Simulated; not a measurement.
# Offsets and T(E) for NaMgF3/KMgF3, part 4 of 6

Aim: the band alignment of NaMgF3/KMgF3 and what a thin layer of the second crystal passes. The lead is NaMgF3 perovskite(001) and the layer set into it KMgF3 perovskite(001), on a common net of side 3.93 Å (+0.0 % and -3.0 % against typed lattice constants near PBE's). Layer spacings come from each crystal relaxed along the normal on that net, and the joins take the mean spacing. The first steps treat the bulk crystals alone. r2SCAN has lattice constants of its own, so the true strain differs.

r2SCAN DFT, plane waves, PAW files (the session's first sound run).

So far. Step 6 (T(E) of the stack, stack NaMgF3 10 / KMgF3 2, barrier …): At the listed wavevectors the lead's channels close after -0.07 eV and open again at +7.08 eV (grid energies). At +7.28 eV, 0.2 eV over the upper of these grid energies, the mean transmission is 0.074, and at -0.27 eV it is 0.99. In the worse lead the potential repeats within 4.2 meV, which the program lets pass.

The structure was built from a prototype and need not be the compound's stable phase.

### 8. T(E) of the stack, stack NaMgF3 10 / KMgF3 6, barrier thickness 12 Å

Level of this step: r2SCAN DFT, plane waves, PAW files; ballistic transmission by layer matching, the first crystal as both leads.

System of this step: NaMgF3 (10) / KMgF3 (6). The cell holds 40 atoms: 24 F, 8 Mg, 5 Na and 3 K. Cell: a = 3.930 Å, b = 3.930 Å, c = 31.375 Å, α = 90.0°, β = 90.0°, γ = 90.0°. Regions: 0: NaMgF3, 25 atoms (15 F, 5 Mg and 5 Na); 1: KMgF3, 15 atoms (9 F, 3 Mg and 3 K). The structure's axis is c.

A thicker layer on the same net, with the same lead.

input.yaml reads:

```yaml
crystal:
  lattice:
    - [3.93, 0.0, 0.0]
    - [0.0, 3.93, 0.0]
    - [0.0, 0.0, 31.375285635]
  atoms:
    - { symbol: F, position: [0.5, 0.0, 0.0] }
    - { symbol: F, position: [0.0, 0.5, 0.0] }
    - { symbol: Mg, position: [0.5, 0.5, 0.0] }
    - { symbol: F, position: [0.5, 0.5, 0.0616565284] }
    - { symbol: Na, position: [0.0, 0.0, 0.0616565284] }
    - { symbol: F, position: [0.5, 0.0, 0.1233130569] }
    - { symbol: F, position: [0.0, 0.5, 0.1233130569] }
    - { symbol: Mg, position: [0.5, 0.5, 0.1233130569] }
    - { symbol: F, position: [0.5, 0.5, 0.1849695853] }
    - { symbol: Na, position: [0.0, 0.0, 0.1849695853] }
    - { symbol: F, position: [0.5, 0.0, 0.2466261138] }
    - { symbol: F, position: [0.0, 0.5, 0.2466261138] }
    - { symbol: Mg, position: [0.5, 0.5, 0.2466261138] }
    - { symbol: F, position: [0.5, 0.5, 0.3082826422] }
    - { symbol: Na, position: [0.0, 0.0, 0.3082826422] }
    - { symbol: F, position: [0.5, 0.0, 0.3699391707] }
    - { symbol: F, position: [0.0, 0.5, 0.3699391707] }
    - { symbol: Mg, position: [0.5, 0.5, 0.3699391707] }
    - { symbol: F, position: [0.5, 0.5, 0.4315956991] }
    - { symbol: Na, position: [0.0, 0.0, 0.4315956991] }
    - { symbol: F, position: [0.5, 0.0, 0.4932522276] }
    - { symbol: F, position: [0.0, 0.5, 0.4932522276] }
    - { symbol: Mg, position: [0.5, 0.5, 0.4932522276] }
    - { symbol: F, position: [0.5, 0.5, 0.554908756] }
    - { symbol: Na, position: [0.0, 0.0, 0.554908756] }
    - { symbol: F, position: [0.5, 0.0, 0.6176899132] }
    - { symbol: F, position: [0.0, 0.5, 0.6176899132] }
    - { symbol: Mg, position: [0.5, 0.5, 0.6176899132] }
    - { symbol: F, position: [0.5, 0.5, 0.6815956991] }
    - { symbol: K, position: [0.0, 0.0, 0.6815956991] }
    - { symbol: F, position: [0.5, 0.0, 0.7455014851] }
    - { symbol: F, position: [0.0, 0.5, 0.7455014851] }
    - { symbol: Mg, position: [0.5, 0.5, 0.7455014851] }
    - { symbol: F, position: [0.5, 0.5, 0.809407271] }
    - { symbol: K, position: [0.0, 0.0, 0.809407271] }
    - { symbol: F, position: [0.5, 0.0, 0.8733130569] }
    - { symbol: F, position: [0.0, 0.5, 0.8733130569] }
    - { symbol: Mg, position: [0.5, 0.5, 0.8733130569] }
    - { symbol: F, position: [0.5, 0.5, 0.9372188428] }
    - { symbol: K, position: [0.0, 0.0, 0.9372188428] }
kpoints:
  mp_grid: { grid: [6, 6, 1] }
scf:
  occupations: { method: fixed }
  max_iter: 120
hamiltonian:
  xc: r2scan
output:
  eigenvalues: true
  transmission:
    leads: [[10, 15]]
    kpoints: [[0.0, 0.0], [0.5, 0.5]]
    e_range: [-1.5, 9.0]
    de: 0.13
  write_potential: true
  write_density: true
  volumetric_format: npy
```

On the command line:

```console
$ dft run input.yaml --threads 4 --pin off --max-ram 20480MiB --backend cpu --events-out ev --progress --plain --runs-dir out
```

Numbers of over 12 decimals in the logs are rounded to 6 here.

The log of the run:

```text
[...]
Crystal: 40 atoms, lattice volume = 484.588 Å³
Basis set: ecut = 500 eV, 12251 PW (Γ), exchange–correlation on 120×120×960 points (64 copies of the dense FFT grid, shifted against one another)
Bands: 200, of which v1, the nominal top of the filled ones, is band 160 counted from 1 (159 counted from 0)
Symmetry: 8 space group operations
[...]
k-points: 10 of 36
[...]
k-point 9: bands = [... 156 lower, 1.6520, 1.6546, 1.6600, 1.6600, 13.2016, 13.2130, 13.2298, 13.2659, ... 36 higher]
--- Transmission ---
  basis      : 161 plane waves across, 52 finite elements along
  points     : 2, as listed
[...]
channels       : 0.000000e0 a spin
[...]
slowest decay  : 0.5548 /Å at (0.0000, 0.0000)
  junction   : crystal 0 to crystal 0, 9.40 to 36.91 Å
    transmission   : 0.000000e0 a spin
[...]
[key lines of the parts left out:]
SCF converged after 8 iterations
Free energy (F): -46986.436692 eV
Fermi energy:    1.660031 eV
```

Run time: 94 s. Hardware: 4 threads of Arm Neoverse V1, shared host; peak memory 3.4 GiB.

One spin. Transmission, mean over the listed wavevectors against energy, zero at the highest filled level on the SCF mesh:

| energy (eV) | transmission, mean over the listed wavevectors |
| --- | --- |
| -1.50 | 1.17 |
| -1.37 | 1.67 |
| -1.24 | 0.990 |
| -0.98 | 0.750 |
| -0.72 | 2.53 |
| -0.33 | 0.982 |
| -0.07 | 0.896 |
| 0.06 | 0 |
| 0.19 | 0 |
| 0.45 | 0 |
| 0.71 | 0 |
| 0.97 | 0 |
| 1.36 | 0 |
| 1.62 | 0 |
| 1.88 | 0 |
| 2.14 | 0 |
| 2.40 | 0 |
| 2.66 | 0 |
| 3.05 | 0 |
| 3.31 | 0 |
| 3.57 | 0 |
| 3.83 | 0 |
| 4.09 | 0 |
| 4.35 | 0 |
| 4.74 | 0 |
| 5.00 | 0 |
| 5.26 | 0 |
| 5.52 | 0 |
| 5.78 | 0 |
| 6.04 | 0 |
| 6.43 | 0 |
| 6.69 | 0 |
| 6.95 | 0 |
| 7.21 | 1.4e-4 |
| 7.47 | 5.1e-4 |
| 7.73 | 0.00148 |
| 8.12 | 0.00781 |
| 8.38 | 0.0302 |
| 8.64 | 0.165 |
| 8.90 | 0.499 |

At the listed wavevectors the lead's channels close after -0.07 eV and open again at +7.08 eV (grid energies). At +7.28 eV, 0.2 eV over the upper of these grid energies, the mean transmission is 2.2e-4, and at -0.27 eV it is 0.99. In the worse lead the potential repeats within 3.9 meV, which the program lets pass.

### 9. T(E) of the stack, stack NaMgF3 10 / KMgF3 8, barrier thickness 16.01 Å

System of this step: NaMgF3 (10) / KMgF3 (8). The cell holds 45 atoms: 27 F, 9 Mg, 5 Na and 4 K. Its edges and angles: a = 3.930 Å, b = 3.930 Å, c = 35.385 Å, α = 90.0°, β = 90.0°, γ = 90.0°. Regions: 0: NaMgF3, 25 atoms (15 F, 5 Mg and 5 Na); 1: KMgF3, 20 atoms (12 F, 4 Mg and 4 K). The structure's axis is c.

A thicker layer on the same net, with the same lead.

input.yaml reads:

```yaml
crystal:
  lattice:
    - [3.93, 0.0, 0.0]
    - [0.0, 3.93, 0.0]
    - [0.0, 0.0, 35.385410209]
  atoms:
    - { symbol: F, position: [0.5, 0.0, 0.0] }
    - { symbol: F, position: [0.0, 0.5, 0.0] }
    - { symbol: Mg, position: [0.5, 0.5, 0.0] }
    - { symbol: F, position: [0.5, 0.5, 0.0546691752] }
    - { symbol: Na, position: [0.0, 0.0, 0.0546691752] }
    - { symbol: F, position: [0.5, 0.0, 0.1093383505] }
    - { symbol: F, position: [0.0, 0.5, 0.1093383505] }
    - { symbol: Mg, position: [0.5, 0.5, 0.1093383505] }
    - { symbol: F, position: [0.5, 0.5, 0.1640075257] }
    - { symbol: Na, position: [0.0, 0.0, 0.1640075257] }
    - { symbol: F, position: [0.5, 0.0, 0.2186767009] }
    - { symbol: F, position: [0.0, 0.5, 0.2186767009] }
    - { symbol: Mg, position: [0.5, 0.5, 0.2186767009] }
    - { symbol: F, position: [0.5, 0.5, 0.2733458761] }
    - { symbol: Na, position: [0.0, 0.0, 0.2733458761] }
    - { symbol: F, position: [0.5, 0.0, 0.3280150514] }
    - { symbol: F, position: [0.0, 0.5, 0.3280150514] }
    - { symbol: Mg, position: [0.5, 0.5, 0.3280150514] }
    - { symbol: F, position: [0.5, 0.5, 0.3826842266] }
    - { symbol: Na, position: [0.0, 0.0, 0.3826842266] }
    - { symbol: F, position: [0.5, 0.0, 0.4373534018] }
    - { symbol: F, position: [0.0, 0.5, 0.4373534018] }
    - { symbol: Mg, position: [0.5, 0.5, 0.4373534018] }
    - { symbol: F, position: [0.5, 0.5, 0.4920225771] }
    - { symbol: Na, position: [0.0, 0.0, 0.4920225771] }
    - { symbol: F, position: [0.5, 0.0, 0.5476889302] }
    - { symbol: F, position: [0.0, 0.5, 0.5476889302] }
    - { symbol: Mg, position: [0.5, 0.5, 0.5476889302] }
    - { symbol: F, position: [0.5, 0.5, 0.6043524611] }
    - { symbol: K, position: [0.0, 0.0, 0.6043524611] }
    - { symbol: F, position: [0.5, 0.0, 0.6610159921] }
    - { symbol: F, position: [0.0, 0.5, 0.6610159921] }
    - { symbol: Mg, position: [0.5, 0.5, 0.6610159921] }
    - { symbol: F, position: [0.5, 0.5, 0.7176795231] }
    - { symbol: K, position: [0.0, 0.0, 0.7176795231] }
    - { symbol: F, position: [0.5, 0.0, 0.774343054] }
    - { symbol: F, position: [0.0, 0.5, 0.774343054] }
    - { symbol: Mg, position: [0.5, 0.5, 0.774343054] }
    - { symbol: F, position: [0.5, 0.5, 0.831006585] }
    - { symbol: K, position: [0.0, 0.0, 0.831006585] }
    - { symbol: F, position: [0.5, 0.0, 0.8876701159] }
    - { symbol: F, position: [0.0, 0.5, 0.8876701159] }
    - { symbol: Mg, position: [0.5, 0.5, 0.8876701159] }
    - { symbol: F, position: [0.5, 0.5, 0.9443336469] }
    - { symbol: K, position: [0.0, 0.0, 0.9443336469] }
kpoints:
  mp_grid: { grid: [6, 6, 1] }
scf:
  occupations: { method: fixed }
  max_iter: 120
hamiltonian:
  xc: r2scan
output:
  eigenvalues: true
  dos: { projected: true, e_range: [-5, 7], de: 0.05 }
  transmission:
    leads: [[10, 15]]
    kpoints: [[0.0, 0.0], [0.5, 0.5]]
    e_range: [-1.5, 9.0]
    de: 0.13
  write_potential: true
  write_density: true
  volumetric_format: npy
checkpoint:
  write: b8.run
  compress: false
  write_wavefunctions: false
```

The log of the run:

```text
[...]
Crystal: 45 atoms, lattice volume = 546.524 Å³
Basis set: ecut = 500 eV, 13801 PW (Γ), exchange–correlation on 120×120×1080 points (64 copies of the dense FFT grid, shifted against one another)
Bands: 225, of which v1, the nominal top of the filled ones, is band 180 counted from 1 (179 counted from 0)
Symmetry: 8 space group operations
[...]
k-points: 10 of 36
[...]
k-point 9: bands = [... 176 lower, 1.7421, 1.7421, 1.7432, 1.7458, 13.2741, 13.2927, 13.3134, 13.3134, ... 41 higher]
--- Transmission ---
  basis      : 161 plane waves across, 57 finite elements along
  points     : 2, as listed
[...]
channels       : 0.000000e0 a spin
[...]
slowest decay  : 0.5550 /Å at (0.0000, 0.0000)
  junction   : crystal 0 to crystal 0, 9.40 to 40.92 Å
    transmission   : 0.000000e0 a spin
[...]
[key lines of the parts left out:]
SCF converged after 8 iterations
Free energy (F): -52893.764432 eV
Fermi energy:    1.745766 eV
```

Wall time 2 min (4 threads); peak memory 4.1 GiB; 7.8 min of CPU time.

At the listed wavevectors the lead's channels close after -0.07 eV and open again at +7.08 eV (grid energies). At +7.28 eV, 0.2 eV over the upper of these grid energies, the mean transmission is 1.1e-5, and at -0.27 eV it is 1.00. In the worse lead the potential repeats within 3.8 meV, which the program lets pass.

### 10. Comparing the runs

Times are for 4 threads of Arm Neoverse V1, shared host. The runs compared:

| no. | barrier thickness (Å) | potential step in the lower lead (meV) | time | memory (GiB) |
| --- | --- | --- | --- | --- |
| 1 | 3.97 | 4.2 | 53 s | 2.2 |
| 2 | 7.99 | 4 | 71 s | 2.7 |
| 3 | 12 | 3.9 | 94 s | 3.4 |
| 4 | 16.01 | 3.8 | 2 min | 4.1 |

The runs together. The transmission, mean over the listed wavevectors by energy, zero at the highest filled level on the SCF mesh:

| energy (eV) | 3.97 | 7.99 | 12 | 16.01 |
| --- | --- | --- | --- | --- |
| -1.500 | 1.26 | 1.81 | 1.17 | 1.53 |
| -1.370 | 1.27 | 1.21 | 1.67 | 1.39 |
| -0.980 | 1.64 | 0.980 | 0.750 | 0.620 |
| -0.720 | 2.76 | 2.55 | 2.53 | 2.57 |
| -0.460 | 1.46 | 2.25 | 1.52 | 2.19 |
| 0.060 | 0 | 0 | 0 | 0 |
| 0.450 | 0 | 0 | 0 | 0 |
| 0.970 | 0 | 0 | 0 | 0 |
| 1.490 | 0 | 0 | 0 | 0 |
| 2.010 | 0 | 0 | 0 | 0 |
| 2.530 | 0 | 0 | 0 | 0 |
| 3.050 | 0 | 0 | 0 | 0 |
| 3.440 | 0 | 0 | 0 | 0 |
| 3.960 | 0 | 0 | 0 | 0 |
| 4.480 | 0 | 0 | 0 | 0 |
| 5.000 | 0 | 0 | 0 | 0 |
| 5.520 | 0 | 0 | 0 | 0 |
| 6.040 | 0 | 0 | 0 | 0 |
| 6.560 | 0 | 0 | 0 | 0 |
| 6.950 | 0 | 0 | 0 | 0 |
| 7.470 | 0.108 | 0.00764 | 5.1e-4 | 3.3e-5 |
| 7.990 | 0.171 | 0.0279 | 0.00434 | 6.4e-4 |
| 8.510 | 0.217 | 0.0955 | 0.0675 | 0.0629 |

### 11. Band offsets

This step: Band offsets by the line-up of averaged potentials, r2SCAN DFT, plane waves, PAW files.

The middles of both crystals in the thickest stack are taken as bulk-like. The averaged potential there ties each bulk run's band edges to one scale.

align.yaml reads:

```yaml
offset:
  left: { bulk: { run: NaMgF3.run }, window: [5.493, 11.953], period: 3.869 }
  right:
    bulk: { run: KMgF3.run }
    window: [23.713, 29.048]
    period: 4.0101
  interface: { run: b8.run, axis: 3 }
```

On the command line:

```console
$ dft align-bands align.yaml -- --threads 4 --pin off
```

The log of the run:

```text
valence offset -0.026 eV, conduction offset +1.431 eV (right less left)
  left: levels by r2scan on the potential of r2scan; from 5.49 to 11.95 Å its average varies by 0.0010 eV and climbs by +0.0010; the bulk's density to 0.00 %
  right: levels by r2scan on the potential of r2scan; from 23.71 to 29.05 Å its average varies by 0.0008 eV and climbs by +0.0008; the bulk's density to 0.00 %
  line-up -0.4927 eV
```

Elapsed: 0.1 s, on 4 threads.

This step gave:

```yaml
valence_band_offset: -0.02630 eV
conduction_band_offset: 1.431 eV
line_up_of_the_mean_potentials: -0.4927 eV
climb_of_the_potential_across_the_left_window: 9.80e-4 eV
climb_of_the_potential_across_the_right_window: 8.03e-4 eV
```

The valence offset is -0.03 eV. Inside the windows the averaged potential varies by 0.001 eV at most, within the program's limit of 0.03 eV. By hand: the valence edge lies -1.046 eV from the mean potential in the first crystal and -0.580 eV in the second, and the means differ by -0.493 eV across the join, so the offset is (-0.580) − (-1.046) + (-0.493) = -0.026 eV.

### 12. The alignment as a diagram

This step: Band alignment, r2SCAN DFT, plane waves, PAW files.

No new run: the edges on one scale.

Band alignment, in eV, zero at the valence edge of the left side:

|  | conduction bottom | valence top |
| --- | --- | --- |
| NaMgF3 (r2SCAN) | 6.98 | 0.00 |
| KMgF3 (r2SCAN) | 8.41 | -0.03 |

(Part 4 of 6 ends here.)

[Logs are printed without paths, hosts, clocks, repeated set-up lines and the standing remarks that a program may print on its own settings, such as how far it seeks lower states.]

[Hosts, paths, dates, database ids (printed as entryN), source tags and the programs' standing remarks are cut or masked in the printed files.]
